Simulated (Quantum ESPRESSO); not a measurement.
# Wannier-interpolated electron–phonon scattering in Al (Fm-3m), part 3 of 6

Wanted: λ, Tc and ρ(T) of Al (Fm-3m) from Quantum ESPRESSO and EPW.

Quantum ESPRESSO 7.5; DFT PBE, scalar-relativistic, plane waves, PseudoDojo 0.4.1 norm-conserving pseudopotentials.

So far. Step 3 (Ground state): The Fermi level lies at 8.004 eV and the pressure is 0 GPa. Step 4 (Phonons on the coarse mesh): The lowest mode off the zone centre lies at 112 cm⁻¹ and the highest of all solved modes at 321 cm⁻¹, so the solved wavevectors are stable. The acoustic modes at the centre lie within 0.19 cm⁻¹ of zero before the sum rule is imposed.

## (7) Wannier functions and couplings

Projections Al s, p start 4 Wannier functions; states up to 5.0 eV over the Fermi level are frozen. Hamiltonian, force constants and couplings go to real space.

Contents of epw1.in:

```
--
&inputepw
   prefix = 'x'
   outdir = './tmp'
   dvscf_dir = './save'
   elph = .true.
   etf_mem = 1
   nbndsub = 4
   use_ws = .true.
   vme = 'wannier'
   asr_typ = 'crystal'
   nk1 = 12
   nk2 = 12
   nk3 = 12
   nq1 = 4
   nq2 = 4
   nq3 = 4
   amass(1) = 26.9815
   epwwrite = .true.
   epwread = .false.
   wannierize = .true.
   num_iter = 300
   dis_win_max = 41.56
   dis_froz_max = 13.004
   proj(1) = 'Al:s;p'
   wdata(1) = 'dis_num_iter = 600'
   wdata(2) = 'guiding_centres = .true.'
   wdata(3) = 'num_print_cycles = 50'
   wdata(4) = 'dis_mix_ratio = 0.7'
   band_plot = .true.
   filkf = 'path.dat'
   filqf = 'path.dat'
   fsthick = 100.0
   efermi_read = .true.
   fermi_energy = 8.0039
/
```

Launch:

```
$ OMP_NUM_THREADS=1 mpirun -n 8 epw.x -nk 8 -in epw1.in > epw1.out
```

The program printed:

```text
[the first part of the log is left out]
     Construct the Wigner-Seitz cell using Wannier centers and atomic positions
     Number of WS vectors for electrons     1957
     Number of WS vectors for phonons       93
     Number of WS vectors for electron-phonon       93
     Maximum number of cores for efficient parallelization       93
     Inside velocity step 1
     Velocity matrix elements calculated
     Writing Hamiltonian, Dynamical matrix and EP vertex in Wann rep to file
     ===================================================================
     Memory usage:  VmHWM =       264Mb
                   VmPeak =       735Mb
     ===================================================================
     Using q-mesh file: path.dat
     WARNING: q-point weigths do not add up to 1 [loadqmesh_serial]
     Size of q point mesh for interpolation:         43
     Using k-mesh file: path.dat
     WARNING: k-point weigths do not add up to 1 [loadkmesh_para]
     Size of k point mesh for interpolation:         43
     Fermi energy coarse grid =   7.860362 eV
     ===================================================================
     Fermi energy is read from the input file: Ef =   8.003900 eV
     ===================================================================
              ibndmin =     1  ebndmin =    -3.196 eV
              ibndmax =     4  ebndmax =    22.692 eV
     Number of ep-matrix elements per pool :          288 ~=    2.25 Kb (@ 8 bytes/ DP)
     We only need to compute       43 q-points
     ===================================================================
     Memory usage:  VmHWM =       264Mb
                   VmPeak =       735Mb
     ===================================================================
```

The job ended after 3.4 min (8 MPI ranks of Arm Neoverse V2, shared host).

Numbers from this step:

```yaml
r_m_s_error_of_the_interpolated_bands_from_2_ev_under_to_1_ev_over_the_fermi_level: 32.3 meV
largest_error_in_that_range: 81.5 meV
spreads_of_the_wannier_functions: 2.336, 3.633, 3.633, 3.633 Å²
lowest_interpolated_frequency_on_the_path: 0 cm⁻¹
```

The electronic bands at the labelled points (eV, zero at the Fermi level; # counts the bands kept):

```csv
point,#1,#2,#3,#4,#5
K,-1.93,-1.41,-0.42,6.55,8.19
halfway,-8.67,3.55,5.03,11.64,13.67
Γ,-11.20,12.60,12.60,12.60,14.11
halfway,-9.51,3.41,10.89,10.89,14.35
L,-4.65,-4.42,11.40,11.40,11.44
0.44 of the way,-3.82,-3.55,5.65,6.11,13.09
W,-0.89,-0.89,0.13,1.10,15.81
0.43 of the way,-2.29,-0.93,1.29,2.86,10.87
X,-2.97,-1.64,5.22,5.58,5.58
```

The same for Wannier interpolation:

```csv
point,#1,#2,#3,#4
K,-1.97,-1.39,-0.44,6.56
Γ,-11.20,14.58,14.58,14.58
L,-4.65,-4.42,11.41,11.41
W,-0.89,-0.89,0.13,1.10
X,-2.97,-1.64,5.58,5.58
```

The first set of electronic bands as a text plot (rows in eV, shown from -8.0 to 5.6 only):

```
    5.3 |         *                                            **
    4.7 |          **             *               *           *
    4.2 |       **                                *            *
    3.6 |         *                *               **        *
    3.0 |      *                                   **      ** *
    2.5 |       **                                   *       *
    1.9 |     *                     **               *    *
    1.3 |   ** *                                      **** **
    0.8 |  *  *                                       *
    0.2 | *                           *                ** *
   -0.4 |*  **                                           **
   -0.9 |  *                           *               **  **
   -1.5 |**                                           *  *   ****
   -2.1 |*                              *            *    ***
   -2.6 | *                                        **        **
   -3.2 |                                **       *            **
   -3.8 |  *                                   ***
   -4.3 |                                  *****
   -4.9 |   **                             *
   -5.5 |                                **
   -6.0 |     *
   -6.6 |                               *
   -7.2 |      *                       *
   -7.7 |       **
         K                 Γ               L            W       X
```

Phonon branches along the path, in cm⁻¹:

```csv
point,branch 1,branch 2,branch 3
K,187,259,290
halfway,132,168,246
Γ,0,0,0
halfway,112,112,231
L,140,140,321
0.44 of the way,166,206,306
W,218,270,270
0.43 of the way,210,232,301
X,197,197,319
```

The phonon branches as a text plot (rows in cm⁻¹):

```
    314 |                               ********             ****
    301 |                              *        ***        **
    288 |*  **                                     ***   **
    274 | **  **                      *               ***
    261 |* *    **                  **               *   *
    247 |   **    *                                **     *
    234 |     *                    *                       **
    221 |          **                             *    ****  *
    207 |      *                                **   **    ****
    194 |       **   *            *                **          **
    181 |***                                   *  *
    167 |   ***   *   *         **            * **
    154 |      *                               *
    140 |       ** **                  ********
    127 |         *  * **      *    ***
    114 |          **              *
    100 |            **           *
     87 |             *  *    * **
     74 |              **
     60 |                      *
     47 |                **  **
     33 |
     20 |                 *  *
      7 |                  **
         K                 Γ               L            W       X
```

Near the Fermi level the interpolated bands miss those of pw.x by 32 meV r.m.s. and 82 meV at most, each level matched to the nearest interpolated one, which blurs fine features of the Fermi surface.

## (8) Coupling and Tc: fine k 20×20×20, q 10×10×10, width 0.15 eV, window 0.61 eV

The couplings are interpolated to a fine mesh near the Fermi level; their sum gives α²F and λ, and the linearised gap equation gives Tc.

Contents of a2f-1.in:

```
--
&inputepw
   prefix = 'x'
   outdir = './tmp'
   dvscf_dir = './save'
   elph = .true.
   etf_mem = 1
   nbndsub = 4
   use_ws = .true.
   vme = 'wannier'
   asr_typ = 'crystal'
   nk1 = 12
   nk2 = 12
   nk3 = 12
   nq1 = 4
   nq2 = 4
   nq3 = 4
   amass(1) = 26.9815
   epwwrite = .false.
   epwread = .true.
   wannierize = .false.
   nkf1 = 20
   nkf2 = 20
   nkf3 = 20
   nqf1 = 10
   nqf2 = 10
   nqf3 = 10
   mp_mesh_k = .true.
   ephwrite = .true.
   eliashberg = .true.
   liso = .true.
   limag = .true.
   tc_linear = .true.
   tc_linear_solver = 'lapack'
   fsthick = 0.61
   degaussw = 0.15
   degaussq = 0.5
   nqstep = 500
   muc = 0.13
   wscut = 0.3
   nsiter = 500
   nstemp = 7
   temps = 0.5 1.0 2.0 4.0 8.0 16.0 32.0
/
```

Launch:

```
$ OMP_NUM_THREADS=1 mpirun -n 8 epw.x -nk 8 -in a2f-1.in > a2f-1.out
```

The program printed:

```text
[the first part of the log is left out]
            Electron smearing (eV) =    0.150000000000000D+00
                 Fermi window (eV) =    0.610000000000000D+00
     Finish writing .ephmat files
     ===================================================================
     Memory usage:  VmHWM =        42Mb
                   VmPeak =       518Mb
     ===================================================================
     Finish writing dos file x.dos
     Finish writing phdos files x.phdos and x.phdos_proj
     ===================================================================
     Solve isotropic Eliashberg equations
     ===================================================================
     Finish reading freq file
                  Fermi level (eV) =     8.0386364316E+00
     DOS(states/spin/eV/Unit Cell) =     1.8870748461E-01
            Electron smearing (eV) =     1.5000000000E-01
                 Fermi window (eV) =     6.1000000000E-01
     Nr irreducible k-points within the Fermi shell =        55 out of       256
           2 bands within the Fermi window
     Finish reading egnv file
     Max nr of q-points =       232
     Finish reading ikmap files
     Start reading .ephmat files
     Finish reading .ephmat files
     a2f file is not found to estimate initial gap: calculating a2f files
     Finish reading a2f file
     Electron-phonon coupling strength =    0.4612039
     Estimated Tc using McMillan expression =   1.3799 K for muc =   0.1300
     Estimated Tc using Allen-Dynes modified McMillan expression =   1.4028 K
     Estimated Tc using SISSO machine learning model =   1.4532 K
     Estimated w_log =  25.0603 meV
     Estimated BCS superconducting gap using McMillan Tc =   0.2093 meV
     WARNING WARNING WARNING
     The code may crash since tempsmax =   32.000 K is larger than McMillan Tc =     1.380 K
     Start: Solving (isotropic) linearized Eliashberg equation with solver = lapack
     For the first Temp.    0.50  K
       Total number of frequency points nsiw(     1) =   1108
       Cutoff frequency wscut =     0.3001
     Superconducting transition temp. Tc is the one which has Max. eigenvalue close to 1
      -----------------------------------------------------------------
             Temp.       Max.         nsiw     wscut    Nr. of iters
             (K)       eigenvalue    (itemp)   (eV)      to Converge
      -----------------------------------------------------------------
             0.50      1.4997061     1108      0.3001        1
             1.00      1.2753116      554      0.3002        1
             2.00      1.0526187      277      0.3005        1
             4.00      0.8326431      139      0.3021        1
             8.00      0.6159863       69      0.3010        1
            16.00      0.4070756       35      0.3075        1
            32.00      0.2120241       17      0.3032        1
      -----------------------------------------------------------------
     Finish: Solving (isotropic) linearized Eliashberg equation
```

The job ended after 36 s (8 MPI ranks; 4.8 min of CPU time).

Numbers from this step:

- coupling constant λ: 0.4612
- log mean phonon energy ħω_log: 25.06 meV
- density of states at the Fermi level: 0.1887 states/eV a spin and cell
- Fermi level on the fine mesh: 8.039 eV

The a2F has structure finer than the step of the table below, so its rows give means over 1 meV, whole bins alone (the curve runs from 0.088 to 43.5 meV). Peaks (meV: height): 19.3: 0.191, 22.2: 0.310, 25.7: 0.281, 27.4: 0.282, 29.5: 0.329, 35.8: 0.910.

The a2F by phonon energy; means over each step:

```csv
phonon energy (meV),a2F
4,0
5,5.7e-4
6,0.0225
7,0.0279
8,0.0112
9,7.3e-4
10,0.0123
11,0.0499
12,0.0704
13,0.0315
14,0.0387
15,0.0636
16,0.0528
17,0.0840
18,0.0779
19,0.142
20,0.142
21,0.117
22,0.266
23,0.177
24,0.182
25,0.180
26,0.224
27,0.187
28,0.165
29,0.233
30,0.298
31,0.161
32,0.174
33,0.241
34,0.298
35,0.543
36,0.880
37,0.596
38,0.304
39,0.149
40,0.0130
41,6.4e-5
```

λ = 0.461 and ħω_log = 25.1 meV. The eigenvalue passes 1 near 2.4 K.

## (9) Resistivity: fine k 24×24×24, q 12×12×12, adaptive width, window 0.32 eV

The Boltzmann equation is solved by iteration on a fine mesh; only states within the window around the Fermi level enter.

Contents of bte-1.in:

```
--
&inputepw
   prefix = 'x'
   outdir = './tmp'
   dvscf_dir = './save'
   elph = .true.
   etf_mem = 1
   nbndsub = 4
   use_ws = .true.
   vme = 'wannier'
   asr_typ = 'crystal'
   nk1 = 12
   nk2 = 12
   nk3 = 12
   nq1 = 4
   nq2 = 4
   nq3 = 4
   amass(1) = 26.9815
   epwwrite = .false.
   epwread = .true.
   wannierize = .false.
   nkf1 = 24
   nkf2 = 24
   nkf3 = 24
   nqf1 = 12
   nqf2 = 12
   nqf3 = 12
   mp_mesh_k = .true.
   scattering = .true.
   iterative_bte = .true.
   epmatkqread = .false.
   assume_metal = .true.
   int_mob = .false.
   carrier = .false.
   ngaussw = -99
   mob_maxiter = 200
   broyden_beta = 0.7
   fsthick = 0.32
   degaussw = 0.0
   nstemp = 6
   temps = 150 200 273 300 400 500
   restart = .false.
   selecqread = .false.
/
```

Launch:

```
$ OMP_NUM_THREADS=1 mpirun -n 8 epw.x -nk 8 -in bte-1.in > bte-1.out
```

The program printed:

```text
[the first part of the log is left out]
     =============================================================================================
     Start solving iterative Boltzmann Transport Equation
     =============================================================================================
     Iteration number:         1
     =============================================================================================
       Temp     Fermi        DOS        Population SR                 Conductivity
        [K]      [eV]    [states/Ry] [carriers per cell]               [Ohm.cm]^-1
     =============================================================================================
      150.000   8.0126   0.89977E+01   0.00000E+00    0.112900E+07    0.164584E-11    0.150095E-11
                                      -0.88818E-15   -0.277849E-11    0.112900E+07    0.920754E-12
                                      -0.18652E-13    0.277473E-13   -0.101283E-10    0.112900E+07
      200.000   8.0112   0.11553E+02   0.00000E+00    0.847979E+06    0.724689E-12   -0.892517E-12
                                      -0.26645E-14   -0.163232E-13    0.847979E+06   -0.368302E-11
                                      -0.17764E-14   -0.181327E-11    0.994414E-11    0.847979E+06
      273.000   8.0101   0.71282E+01   0.44409E-15    0.615923E+06    0.357883E-12   -0.344285E-12
                                      -0.17764E-14    0.723005E-12    0.615923E+06   -0.828679E-11
                                      -0.71054E-14    0.240167E-13    0.112332E-10    0.615923E+06
      300.000   8.0098   0.60595E+01   0.00000E+00    0.560113E+06    0.911053E-12   -0.346143E-12
                                      -0.44409E-14    0.355844E-12    0.560113E+06   -0.349887E-11
                                      -0.62172E-14    0.574611E-12    0.239396E-11    0.560113E+06
      400.000   8.0094   0.43511E+01   0.44409E-15    0.422279E+06   -0.651750E-12   -0.168080E-12
                                       0.22204E-14   -0.100924E-12    0.422279E+06   -0.276226E-12
                                      -0.44409E-15   -0.352231E-12    0.211773E-11    0.422279E+06
      500.000   8.0092   0.37948E+01   0.00000E+00    0.339392E+06    0.866995E-13   -0.803209E-13
                                      -0.17764E-14   -0.282605E-12    0.339392E+06    0.248604E-11
                                      -0.62172E-14    0.103830E-12   -0.920754E-13    0.339392E+06
                                                      0.112900E+07    Max error
     [...]
     Iteration number:        32
     =============================================================================================
       Temp     Fermi        DOS        Population SR                 Conductivity
        [K]      [eV]    [states/Ry] [carriers per cell]               [Ohm.cm]^-1
     =============================================================================================
      150.000   8.0126   0.89977E+01   0.44409E-15    0.117170E+07    0.910598E-12   -0.709920E-12
                                       0.26645E-13    0.292989E-11    0.117170E+07   -0.163894E-10
                                       0.88818E-14   -0.291973E-11   -0.230189E-10    0.117170E+07
      200.000   8.0112   0.11553E+02   0.00000E+00    0.878678E+06    0.183057E-11    0.131650E-11
                                       0.10658E-13    0.720093E-12    0.878678E+06   -0.121540E-10
                                       0.44409E-14   -0.340856E-12   -0.128906E-10    0.878678E+06
      273.000   8.0101   0.71282E+01   0.44409E-15    0.637602E+06   -0.193937E-12   -0.160649E-12
                                      -0.26645E-14   -0.382017E-12    0.637602E+06    0.736603E-12
                                      -0.26645E-14   -0.160649E-12   -0.368302E-12    0.637602E+06
      300.000   8.0098   0.60595E+01   0.44409E-15    0.579756E+06   -0.916235E-14    0.574176E-12
                                       0.35527E-14   -0.933316E-12    0.579756E+06   -0.239396E-11
                                      -0.79936E-14   -0.530729E-12   -0.460377E-11    0.579756E+06
      400.000   8.0094   0.43511E+01   0.00000E+00    0.437362E+06    0.177236E-12   -0.352466E-12
                                       0.13323E-14   -0.745523E-12    0.437362E+06    0.285434E-11
                                      -0.26645E-14    0.199986E-12   -0.920754E-13    0.437362E+06
      500.000   8.0092   0.37948E+01  -0.44409E-15    0.351500E+06    0.178958E-12   -0.356676E-12
                                      -0.13323E-14    0.856417E-13    0.351500E+06    0.644528E-12
                                      -0.22204E-14    0.116261E-13    0.276226E-12    0.351500E+06
                                                      0.508036E-06    Max error
```

Wall time 34 s (8 MPI ranks); 4.5 min of CPU time.

This step gave:

```
iterations           : 32
resistivity at 300 K : 1.725 μΩ cm
```

Resistivity, by row:

```csv
T (K),rho_xx (μΩ cm),rho_yy,rho_zz,"relaxation-time approximation, mean of the axes (μΩ cm)"
150,0.8535,0.8535,0.8535,1.057
200,1.138,1.138,1.138,1.404
273,1.568,1.568,1.568,1.928
300,1.725,1.725,1.725,2.12
400,2.286,2.286,2.286,2.814
500,2.845,2.845,2.845,3.497
```

ρ(300 K) = 1.72 μΩ cm; the relaxation-time start gave 2.12. One mesh does not show convergence. The largest adaptive width printed is 1.04 eV, against a window of 0.32 eV outside which no state is counted.

(Part 3 of 6 ends here.)

[The logs of pw.x and epw.x are selected lines.]

[Logs are printed without paths, hosts, clocks, repeated set-up lines and the standing remarks that a program may print on its own settings, such as how far it seeks lower states.]

[Hosts, paths, dates, database ids (printed as entryN), source tags and the programs' standing remarks are cut or masked in the printed files.]
